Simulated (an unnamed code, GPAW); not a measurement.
# STM contrast on V2NO2 MXene bilayer, AA, part 2 of 4

Aim: Tersoff-Hamann images of V2NO2 MXene bilayer, AA at several biases.

GPAW 26.7.0 and the unnamed code; unnamed-code plane waves; layer without images along its normal, relaxation of atoms and in-plane cell, with D3(BJ) dispersion (the session's first sound run).

So far. Step 2 (Relaxation): The relaxation lowered the energy of the cell by 0.904 eV.

## 3. Plane waves, PBE

With the geometry fixed, the planar mean of the potential gives the vacuum level on each side.

This step: GPAW, PAW setups; slab in vacuum (GPAW 26.7.0).

The cell differs from the one that the last finished run ended in (c 47.887 → 29.119 Å).

The input, run.py:

```python
import json
import numpy as np
from ase import Atoms
from ase.dft.stm import STM
from gpaw import GPAW, PW

slab = Atoms(
    ['O', 'V', 'N', 'V', 'O', 'O', 'V', 'N', 'V', 'O'],
    positions=[
        [-0.00000, 1.67268, 9.00000],
        [1.44858, 0.83634, 9.97293],
        [0.00000, 0.00000, 11.16682],
        [-0.00000, 1.67268, 12.36171],
        [1.44858, 0.83634, 13.32632],
        [-0.00000, 1.67268, 15.79245],
        [1.44858, 0.83634, 16.75707],
        [-0.00000, -0.00000, 17.95195],
        [-0.00000, 1.67268, 19.14584],
        [1.44858, 0.83634, 20.11877]],
    cell=[[2.89716, 0.0, -0.0], [-1.44858, 2.50901, 0.0], [-0.0, 0.0, 29.1188]],
    pbc=[True, True, False],
    magmoms=[0.0, 2.0, 0.0, 2.0, 0.0, -0.0, -2.0, -0.0, -2.0, -0.0])

slab.calc = GPAW(mode=PW(500), xc='PBE', kpts={'size': (12, 12, 1), 'gamma': True},
                 occupations={'name': 'fermi-dirac', 'width': 0.05}, nbands='140%',
                 convergence={'density': 1e-05}, maxiter=200,
                 poissonsolver={'dipolelayer': 'xy'},
                 symmetry={'tolerance': 1e-3}, txt='slab.txt')
result = {}
energy = slab.get_potential_energy()
fermi = slab.calc.get_fermi_level()
v = slab.calc.get_electrostatic_potential().mean((0, 1)) - fermi
n = slab.calc.get_pseudo_density().mean((0, 1))
L = slab.cell[2, 2]
z = np.arange(len(v)) * L / len(v)
low, high = slab.positions[:, 2].min(), slab.positions[:, 2].max()
below, above = np.interp([low - 6.8, high + 6.8], z, v)
slopes = [np.interp(x, z, np.gradient(v, z)) for x in (low - 6.8, high + 6.8)]
eps = np.array([[slab.calc.get_eigenvalues(k, s) for k in range(len(slab.calc.get_ibz_k_points()))]
                for s in range(slab.calc.get_number_of_spins())]) - fermi
top, bottom = eps[eps < 0].max(), eps[eps > 0].min()
dipole = slab.get_dipole_moment()[2]
print(f'energy {energy:.4f} eV, Fermi level {fermi:.4f} eV, dipole {dipole:.5f} e A')
print(f'potential 6.8 A off the faces, from the Fermi level: lower {below:.4f} eV, upper {above:.4f} eV')
print(f'slope of the potential there: lower {slopes[0]:.5f}, upper {slopes[1]:.5f} eV/A')
print(f'nearest levels on the mesh: {top:.4f} and {bottom:.4f} eV')
print('magnetic moment', round(slab.get_magnetic_moment(), 3))
result.update(energy=energy, fermi=fermi, dipole=dipole, below=below, above=above, slopes=slopes, edges=[top, bottom],
              z=z.tolist(), v=v.tolist(), n=n.tolist(), positions=slab.positions.tolist(),
              forces=slab.get_forces(apply_constraint=False).tolist(), moments=slab.get_magnetic_moments().tolist())

# Images need the states of the whole zone, up to time reversal
slab.calc = slab.calc.fixed_density(symmetry={'point_group': False}, txt='states.txt',
                                    convergence={'bands': 'CBM+1.8'})
stm = STM(slab)
result['stm'] = []
for bias in [-2.0, -1.0, 1.5]:
    height = high + 3.0
    current = stm.get_averaged_current(bias, height)
    x, y, h = stm.scan(bias, current)
    i, f = divmod(height / L * stm.ldos.shape[2], 1)
    I = abs((1 - f) * stm.ldos[:, :, int(i)] + f * stm.ldos[:, :, int(i) + 1])
    print(f'bias {bias} V: mean current at 3.0 A {current:.4e}, corrugation {np.ptp(h):.4f} A')
    result['stm'].append(dict(bias=bias, current=current, h=(h - high).tolist(), I=I.tolist()))
json.dump(result, open('result.json', 'w'))
```

The run is started by

```
> OMP_NUM_THREADS=1 OPENBLAS_NUM_THREADS=1 python run.py
```

What it wrote:

```text
energy -85.4651 eV, Fermi level 0.6784 eV, dipole 0.00011 e A
potential 6.8 A off the faces, from the Fermi level: lower 6.1360 eV, upper 6.1358 eV
slope of the potential there: lower -0.00108, upper 0.00108 eV/A
nearest levels on the mesh: -0.0115 and 0.0150 eV
magnetic moment 0.0
bias -2.0 V: mean current at 3.0 A 7.9363e-06, corrugation 0.2768 A
bias -1.0 V: mean current at 3.0 A 6.4610e-06, corrugation 0.2502 A
bias 1.5 V: mean current at 3.0 A 1.7610e-05, corrugation 0.2710 A
```

Numbers from this step:

```
dipole along the normal                    : 1.10e-4 e·Å
levels nearest the Fermi level on the mesh : -0.01147, 0.01504 eV from the Fermi level
upper work function                        : 6.136 eV
lower work function                        : 6.136 eV
corrugation -2                             : 0.2768 Å
corrugation -1                             : 0.2502 Å
corrugation 1.5                            : 0.2710 Å
sum of the site moments                    : 0 μB
```

The electrostatic potential energy of an electron (without an applied field's), less the Fermi level, planar mean oscillates, so the rows of the table below give means over windows of 1 Å about each position, cut where the curve ends. Its maxima inside the range that stand out by 2 % of the span (Å: eV): 9.4: -11.1, 10.7: -8.32, 11.6: -8.25, 13.0: -11.4, 14.6: 5.46, 16.1: -11.4, 17.5: -8.25, 18.4: -8.32, 19.7: -11.1. Its minima: 9.1: -13.3, 10.0: -19.2, 11.2: -15.5, 12.3: -18.9, 13.3: -13.6, 15.8: -13.6, 16.7: -19.2, 17.9: -15.5, 19.1: -19.2, 20.0: -13.3.

Table of electrostatic potential energy of an electron (without an applied field's), less the Fermi level, planar mean by z; means over each step:

z (Å), electrostatic potential energy of an electron (without an applied field's), less the Fermi level, planar mean (eV) and a bar from the least value:
```
        0        6.1 ##############################
        1        6.1 ##############################
        2        6.1 ##############################
        3        6.1 ##############################
        4        6.1 ##############################
        5        6.1 ##############################
        6        6.1 ##############################
        7        6.1 ##############################
        8        4.9 ############################
        9       -9.0 #########
       10      -15.8 
       11      -11.5 ######
       12      -13.7 ###
       13      -13.1 ####
       14        1.8 ########################
       15        3.2 ##########################
       16      -11.8 #####
       17      -14.7 ##
       18      -11.3 ######
       19      -15.3 #
       20      -10.5 #######
       21        4.2 ###########################
       22        6.1 ##############################
       23        6.1 ##############################
       24        6.1 ##############################
       25        6.1 ##############################
       26        6.1 ##############################
       27        6.1 ##############################
       28        6.1 ##############################
       29        6.1 ##############################
```

The pseudo valence density, planar mean oscillates, so the rows of the table below give means over windows of 1 Å about each position, cut where the curve ends. Its maxima inside the range that stand out by 2 % of the span (Å: e/Å³): 9.1: 1.04, 10.0: 2.07, 11.1: 0.805, 12.4: 2.09, 13.3: 1.06, 15.8: 1.06, 16.7: 2.09, 18.0: 0.805, 19.1: 2.07, 20.0: 1.04. Its minima: 9.3: 0.942, 10.7: 0.659, 11.6: 0.640, 12.9: 0.935, 14.6: 0.0442, 16.2: 0.935, 17.5: 0.640, 18.4: 0.659, 19.8: 0.942.

The pseudo valence density, planar mean by z; means over each step:

z (Å), pseudo valence density, planar mean (e/Å³) and a bar:
```
        6       0.00 
        7       0.00 
        8       0.11 ##
        9       0.87 ##################
       10       1.49 ##############################
       11       0.75 ###############
       12       1.25 #########################
       13       1.14 #######################
       14       0.31 ######
       15       0.22 ####
       16       1.03 #####################
       17       1.37 ############################
       18       0.74 ###############
       19       1.44 #############################
       20       0.95 ###################
       21       0.16 ###
       22       0.00 
       23       0.00
```

Tip height over the top atom over a1 and a2. Sample bias -2 V, constant current at the mean current 3.0 Å over the top atom.

Values in Å, 15 rows by 15 columns:
```
2.95 2.96 2.97 2.98 2.96 2.96 2.98 3.00 2.98 2.96 2.96 2.98 2.97 2.96 2.95
2.96 2.97 2.96 2.94 2.93 2.94 2.95 2.95 2.94 2.93 2.94 2.96 2.97 2.96 2.95
3.01 2.98 2.94 2.93 2.92 2.92 2.91 2.92 2.92 2.93 2.94 2.98 3.01 3.00 3.00
3.03 2.96 2.93 2.92 2.90 2.88 2.88 2.90 2.92 2.93 2.96 3.03 3.06 3.05 3.06
3.01 2.96 2.94 2.92 2.88 2.85 2.88 2.92 2.94 2.96 3.01 3.06 3.07 3.07 3.06
3.02 2.98 2.95 2.91 2.88 2.88 2.91 2.95 2.98 3.02 3.05 3.07 3.07 3.07 3.05
3.05 3.00 2.95 2.92 2.90 2.92 2.95 3.00 3.05 3.07 3.08 3.07 3.07 3.08 3.07
3.05 2.98 2.94 2.92 2.92 2.94 2.98 3.05 3.09 3.10 3.10 3.10 3.10 3.10 3.09
3.02 2.96 2.93 2.93 2.93 2.96 3.02 3.07 3.10 3.12 3.12 3.12 3.12 3.10 3.07
3.01 2.96 2.94 2.94 2.96 3.01 3.05 3.08 3.10 3.12 3.13 3.12 3.10 3.08 3.05
3.03 2.98 2.96 2.98 3.03 3.06 3.07 3.07 3.10 3.12 3.12 3.10 3.07 3.07 3.06
3.01 2.97 2.97 3.01 3.06 3.07 3.07 3.07 3.10 3.12 3.10 3.07 3.07 3.07 3.06
2.96 2.96 2.96 3.00 3.05 3.07 3.07 3.08 3.10 3.10 3.08 3.07 3.07 3.05 3.00
2.95 2.95 2.95 3.00 3.06 3.06 3.05 3.07 3.09 3.07 3.05 3.06 3.06 3.00 2.95
2.95 2.95 2.96 3.01 3.03 3.01 3.02 3.05 3.05 3.02 3.01 3.03 3.01 2.96 2.95
```
Columns: a1 from 0 to 0.933; rows upwards: a2 from 0 to 0.933.

Local density of states summed over the bias window over a1 and a2. Sample bias -2 V, constant height 3.0 Å over the top atom.

Ten even steps from '_' (0.41 × 1e-5 arbitrary) to '@' (1.03 × 1e-5 arbitrary):
```
--====++====++**++====++====--
====--::----====----::--======
**++::::::::::::::::::++******
##==--::::....::::--==##%%%%%%
**==--::..__..::--==**%%@@@@%%
**++==::....::==++**##%%%%%%##
%%**==::::::==**%%%%%%%%%%%%%%
%%++--::::--++%%@@@@%%%%%%@@@@
**==--::--==**%%@@@@@@@@@@@@%%
**==::::==**##%%%%@@@@@@%%%%##
##++--++##%%%%%%%%@@@@%%%%%%%%
**====**%%@@%%%%%%@@%%%%%%@@%%
======**%%@@%%%%@@@@%%%%@@%%**
----==**%%%%##%%@@%%##%%%%**==
----==**##****%%%%****##**==--
```
Columns: a1 from 0 to 0.933; rows upwards: a2 from 0 to 0.933.

Tip height over the top atom over a1 and a2. Sample bias -1 V, constant current at the mean current 3.0 Å over the top atom.

Ten even steps from '_' (2.88 Å) to '@' (3.13 Å):
```
::----------==++==----------::
------::::::----::::::------::
==--::::::::::::::::::--======
++--::::..____..::::--++******
==--::::______::::--==**####**
++==--::____::--==++**######**
**++--::..::--++**############
**==::::::::==**%%%%%%##%%%%%%
++--::::::--++##%%%%@@@@%%%%##
==--::::--==**##%%@@@@@@%%##**
++------++**######@@@@######**
==----==**######%%%%%%######**
------==**######%%%%######**==
::::::==******##%%##******==::
::::--==++==++****++==++==--::
```
Columns: a1 from 0 to 0.933; rows upwards: a2 from 0 to 0.933.

Local density of states summed over the bias window over a1 and a2. Sample bias -1 V, constant height 3.0 Å over the top atom.

Ten even steps from '0' (3.80 × 1e-6 arbitrary) to '9' (8.24 × 1e-6 arbitrary):
```
334444565444433
443233443323443
642233233224655
643321123346888
643310133468998
654211245678887
864323468887788
853333589988899
643234689999998
642246788999887
643468878998788
644689878987898
434589889988985
333588789878853
334666688666643
```
Columns: a1 from 0 to 0.933; rows upwards: a2 from 0 to 0.933.

Tip height over the top atom over a1 and a2. Sample bias 1.5 V, constant current at the mean current 3.0 Å over the top atom.

Ten even steps from '_' (2.90 Å) to '@' (3.17 Å):
```
__..::::::::======::::::::..__
..::::....::::::::....::::....
::::..................::::----
--::....________....::--==++==
--::::..______..::::--++++++++
====::..____..::====++++**++++
++==::..__..::==++************
++==::....::==++****######****
==::......::==****##%%%%##****
--::....::--++**##%%@@%%##**++
--::::::--++++**##%%%%##**++++
::::::::==++****######****++==
......--++++++********++++++--
____..--==++++******++++==--..
____..::----==++++==----::..__
```
Columns: a1 from 0 to 0.933; rows upwards: a2 from 0 to 0.933.

Local density of states summed over the bias window over a1 and a2. Sample bias 1.5 V, constant height 3.0 Å over the top atom.

Ten even steps from '_' (1.17 × 1e-5 arbitrary) to '@' (2.19 × 1e-5 arbitrary):
```
__::------==**##**==------::__
------::----++++----::------::
++--::----::::::----::--++++++
++------::....::------++##%%##
++====::..__..::====++##@@@@##
****++::....::++****##%%%%%%##
%%##++::::::++##%%%%%%%%%%%%%%
%%**==----==**%%@@@@@@@@@@@@@@
**==------==**%%@@@@@@@@@@@@%%
++--::::--++##%%@@@@@@@@@@%%##
++------++##%%%%@@@@@@@@%%%%##
++----++##@@%%%%@@@@@@%%%%@@##
--::--++%%@@%%%%@@@@%%%%@@%%++
____::++######%%@@%%######++::
____--++++++**%%%%**++++++--__
```
Columns: a1 from 0 to 0.933; rows upwards: a2 from 0 to 0.933.

Site moment by atom:

| atom | site moment (μB) |
| --- | --- |
| O1 | -0.003 |
| V2 | -0.897 |
| N3 | 0.000 |
| V4 | 0.897 |
| O5 | 0.002 |
| O6 | -0.002 |
| V7 | -0.897 |
| N8 | 0.000 |
| V9 | 0.897 |
| O10 | 0.003 |

Force by atom:

| atom | x (eV/Å) | y (eV/Å) | z (eV/Å) | size |
| --- | --- | --- | --- | --- |
| O1 | 0.000 | 0.000 | -0.310 | 0.310 |
| V2 | 0.000 | 0.000 | -0.111 | 0.111 |
| N3 | 0.000 | 0.000 | -0.027 | 0.027 |
| V4 | 0.000 | 0.000 | -0.032 | 0.032 |
| O5 | 0.000 | 0.000 | 0.236 | 0.236 |
| O6 | 0.000 | 0.000 | -0.236 | 0.236 |
| V7 | 0.000 | 0.000 | 0.032 | 0.032 |
| N8 | 0.000 | 0.000 | 0.027 | 0.027 |
| V9 | 0.000 | 0.000 | 0.111 | 0.111 |
| O10 | 0.000 | 0.000 | 0.311 | 0.311 |

The potential is flat to 0.001 eV/Å where it is read, so the vacuum is wide enough. The geometry is the other program's minimum (found with a dispersion term); here the largest force on a free atom is 0.31 eV/Å.

(Part 2 of 4 ends here.)

[Logs are printed without paths, hosts, clocks, repeated set-up lines and the standing remarks that a program may print on its own settings, such as how far it seeks lower states.]

[Hosts, paths, dates, database ids (printed as entryN), source tags and the programs' standing remarks are cut or masked in the printed files.]
